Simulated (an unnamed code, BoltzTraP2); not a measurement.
# Band extrema and thermoelectric coefficients of CsKF2 (invented, alpha-NaFeO2 type), part 4 of 4

Aim: where do the bands of CsKF2 (invented, alpha-NaFeO2 type) have their extrema, how heavy are electrons and holes, and what Seebeck coefficient follows?

unnamed code; DFT PBE, scalar-relativistic, plane waves, PAW.

So far. Step 9 (Curvature at the band edges): The refined gap is 5.623 eV, 5 meV under the value on the ground-state mesh, which misses an extremum. Spin–orbit coupling is left out, and with these heavy atoms it can move the edges and change the masses. Step 10 (Boltzmann transport at constant relaxation time): The thermal density-of-states mass of electrons, 0.47 mₑ, agrees with 0.47 mₑ from the curvature and the valley count.

### 11. BoltzTraP2

BoltzTraP2 reads the same dense bands, as an independent check.

This step: DFT PBE, scalar-relativistic, plane waves, PAW; rigid bands, constant relaxation time (BoltzTraP2 26.3.1).

The run is started by

```console
> btp2 -vv -n 2 interpolate -m 10 -e -0.17 -E 0.17 boltztrap.boltztrap
> btp2 -vv -n 2 integrate interpolation.bt2 300:801:250
```

Numbers of over 12 decimals in the logs are rounded to 6 here.

Output:

```text
[... loader messages cut ...]
INFO    │ successfully loaded a VASP calculation
INFO    │ Fermi energy: 0.176065
INFO    │ Number of independent second-order linear response tensors: 2
INFO    │ Nvalence (before BANDANA) = 32.0
INFO    │ BANDANA output
INFO    │ 10 0.047252 0.057715 True
INFO    │ 11 0.054944 0.061341 True
INFO    │ 12 0.057078 0.062805 True
INFO    │ 13 0.061473 0.070234 True
INFO    │ 14 0.062997 0.071031 True
INFO    │ 15 0.062997 0.072738 True
INFO    │ 16 0.279391 0.362528 True
INFO    │ 17 0.335124 0.388090 True
INFO    │ Nvalence (after BANDANA chops off low and high lying bands) = 12.0
INFO    │ there are 580 irreducible k points in the input
INFO    │ 5800 irreducible k points have been requested
INFO    │ 12 unique rotations
INFO    │ 69600 total k points in the sphere
INFO    │ 6049 irreducible k points have been generated
INFO    │ the interpolation took 1.96 s
INFO    │ about to save the results to <dir>
INFO    │ saving the results took 0.276 s
INFO    │ successfully loaded a BT2 calculation
INFO    │ Fermi energy: 0.176065
INFO    │ sucessfully loaded interpolation.bt2
INFO    │ rebuilding the bands took 2.61 s
INFO    │ computing the DOS took 1.44 s
INFO    │ smoothing the DOS took 0.000691 s
INFO    │ Temperatures: [300. 550. 800.]
INFO    │ Fermi level from DFT: 0.176065
INFO    │ Refined Fermi level: 0.176064
INFO    │ Intrinsic chemical potential for each T: [0.17606429 0.17606429 0.17606429]
INFO    │ Chemical potentials: [0.0707447  0.07121911 0.07169352 0.07216794 0.07264235 0.07311676
INFO    │  ...
INFO    │ computing the FD moments took 0.162 s
INFO    │ trace output file: interpolation.trace
INFO    │ conductivity/seebeck output file: interpolation.condtens
INFO    │ Hall coefficient output file: interpolation.halltens
INFO    │ JSON output file: interpolation.btj
```

Wall time 10 s (2 threads of Intel Xeon Platinum 8488C (Sapphire Rapids), shared host); peak memory 0.98 GiB; 14 s of CPU time.

Resolved: 1.6 or more steps of the interpolation mesh to the thermal or Fermi wavevector, and some 400 points in the thermal shell; interpolated between the rows of .condtens and .halltens to the stated doping; y agrees with x. Transport, by row:

```csv
T (K),"doping (cm^-3, + holes)",mu - E_VBM (eV),S x (uV/K),S z (uV/K),sigma/tau x (1/(Ω m s)),sigma/tau z (1/(Ω m s)),kappa_e/tau x (W/(m K s)),kappa_e/tau z (W/(m K s)),"R_H xyz, B along z (cm³/C)",resolved by the mesh
300,-1.00e21,6.284,-26,-18,4.93e19,3.72e19,3.90e14,2.79e14,-0.00621,yes
300,-3.00e20,5.951,-33.2,-31.1,1.69e19,1.43e19,1.22e14,1.01e14,-0.0208,yes
300,-1.00e20,5.783,-65.5,-64.5,5.95e18,5.11e18,4.08e13,3.45e13,-0.0626,yes
300,-3.00e19,5.689,-128.2,-128.5,1.82e18,1.58e18,1.14e13,9.69e12,-0.209,yes
300,-1.00e19,5.639,-204.7,-207.4,6.15e17,5.24e17,3.65e12,3.05e12,-0.627,yes
300,-1.00e18,5.57,-393.3,-398.7,6.21e16,5.20e16,3.54e11,2.90e11,-6.25,yes
300,1.00e18,0.2271,951.8,940.7,2.22e15,2.22e15,9.46e9,9.47e9,-0.487,yes
300,1.00e19,0.1675,753.5,742.4,2.22e16,2.22e16,9.51e10,9.52e10,-0.0489,yes
300,3.00e19,0.1391,658.9,647.8,6.66e16,6.67e16,2.86e11,2.86e11,-0.0163,yes
300,1.00e20,0.1079,555.2,544.2,2.22e17,2.22e17,9.53e11,9.53e11,-0.00496,yes
300,3.00e20,0.0792,460.7,449.8,6.64e17,6.64e17,2.86e12,2.86e12,-0.0017,yes
300,1.00e21,0.047,357.5,347.1,2.21e18,2.19e18,9.55e12,9.50e12,-5.56e-4,yes
550,-1.00e21,6.264,-49.4,-32.9,4.92e19,3.63e19,7.55e14,4.96e14,-0.00618,yes
550,-3.00e20,5.945,-59.3,-56.9,1.68e19,1.40e19,2.14e14,1.75e14,-0.0208,yes
550,-1.00e20,5.772,-111.6,-109.7,5.89e18,5.02e18,6.84e13,5.76e13,-0.0625,yes
550,-3.00e19,5.665,-193.3,-192.4,1.80e18,1.54e18,1.94e13,1.63e13,-0.209,yes
550,-1.00e19,5.597,-280.2,-280.3,6.05e17,5.17e17,6.33e12,5.29e12,-0.627,yes
550,-1.00e18,5.481,-474.7,-475.5,6.07e16,5.18e16,6.25e11,5.20e11,-6.26,yes
550,1.00e18,0.4511,985.6,980.3,2.09e15,1.98e15,9.88e9,9.68e9,1.04,yes
550,1.00e19,0.3419,787.3,782,2.09e16,1.98e16,9.94e10,9.75e10,0.104,yes
550,3.00e19,0.2898,692.6,687.3,6.28e16,5.94e16,2.99e11,2.93e11,0.0347,yes
550,1.00e20,0.2327,588.8,583.5,2.09e17,1.98e17,9.95e11,9.77e11,0.0105,yes
550,3.00e20,0.1803,494.1,488.8,6.28e17,5.94e17,2.99e12,2.93e12,0.00352,yes
550,1.00e21,0.1222,390,384.8,2.09e18,1.97e18,9.95e12,9.75e12,0.0011,yes
800,-1.00e21,6.24,-73.9,-47.4,4.89e19,3.49e19,1.14e15,6.68e14,-0.00616,yes
800,-3.00e20,5.935,-86.9,-81.6,1.66e19,1.37e19,3.12e14,2.39e14,-0.0208,yes
800,-1.00e20,5.754,-149,-146,5.81e18,4.91e18,9.59e13,7.79e13,-0.0625,yes
800,-3.00e19,5.629,-238.7,-236.5,1.77e18,1.51e18,2.75e13,2.25e13,-0.209,yes
800,-1.00e19,5.54,-328.8,-327.1,5.94e17,5.06e17,9.02e12,7.39e12,-0.626,yes
800,-1.00e18,5.376,-525,-523.6,5.96e16,5.07e16,8.92e11,7.32e11,-6.26,yes
800,1.00e18,0.6818,992,990,1.93e15,1.80e15,9.29e9,9.48e9,2.15,yes
800,1.00e19,0.5231,793.6,791.7,1.93e16,1.80e16,9.33e10,9.52e10,0.214,yes
800,3.00e19,0.4473,698.9,697,5.78e16,5.38e16,2.80e11,2.85e11,0.0715,yes
800,1.00e20,0.3642,595.1,593.2,1.93e17,1.79e17,9.33e11,9.52e11,0.0215,yes
800,3.00e20,0.2881,500.3,498.4,5.78e17,5.38e17,2.80e12,2.86e12,0.00721,yes
800,1.00e21,0.2039,396,394.1,1.92e18,1.79e18,9.33e12,9.52e12,0.00221,yes
```

Where its mesh resolves the carriers it lies within 1 µV/K of the own sums, in the mean over directions.

### 12. Summary of results

- gap: 5.623 eV, indirect
- valence-band maximum: F
- conduction-band minimum: Γ
- electron masses (mₑ): 0.444, 0.444, 0.515
- hole masses (mₑ): 2.47, 4.22, 6.22
- hole valleys: 3
- Seebeck coefficient at 300 K, n-type 1e19 cm⁻³ (x, y, z): -206, -206, -206 µV/K
- Seebeck coefficient at 300 K, p-type 1e19 cm⁻³ (x, y, z): 754, 754, 743 µV/K

What this shows: CsKF2 (invented, alpha-NaFeO2 type) has an indirect gap of 5.62 eV at this level, from F to Γ, with conductivity masses of 0.47 mₑ (from the curvature) for electrons and 3.7 mₑ for holes. At 1e20 cm⁻³ and 300 K the power factor over τ is larger for holes, by a factor of 2.8; equal relaxation times are assumed, which favours heavy bands. BoltzTraP2 and the finer own interpolation differ by 1 µV/K in the median over 12 shared points, 1 at most. Between 1e17 and 1e18 cm⁻³ the Seebeck coefficient of holes falls by 198 µV/K, the (k/e) ln 10 = 198 µV/K a decade of a non-degenerate gas. At 300 K and 1e18 cm⁻³ the holes give a Lorenz number of 1.41e-8 V²/K², against 1.86e-8 for one parabolic band: bands that are flat along one direction or narrow against kT pull it down (1.49e-8 in two dimensions). Holes this heavy tend to trap themselves as small polarons, for which band transport fails. Holes in wide-gap halides tend to trap themselves and hop, and such crystals are hard to dope, so the p-type rows are formal. Semilocal functionals usually give gaps that are too small, and light masses that are too light along with them. Spin–orbit coupling is left out, which can shift and split bands of the heavier elements. The structure was built on a prototype and is not known to exist; its stability against other structures was not tested. Heavy hole masses rest on level differences of a few meV, which the changing plane-wave count disturbs at this cutoff; they can be off by a quarter.

[Launcher and loader lines and one remark on files are left out of these logs.]

[Logs are printed without paths, hosts, clocks, repeated set-up lines and the standing remarks that a program may print on its own settings, such as how far it seeks lower states.]

[Hosts, paths, dates, database ids (printed as entryN), source tags and the programs' standing remarks are cut or masked in the printed files.]
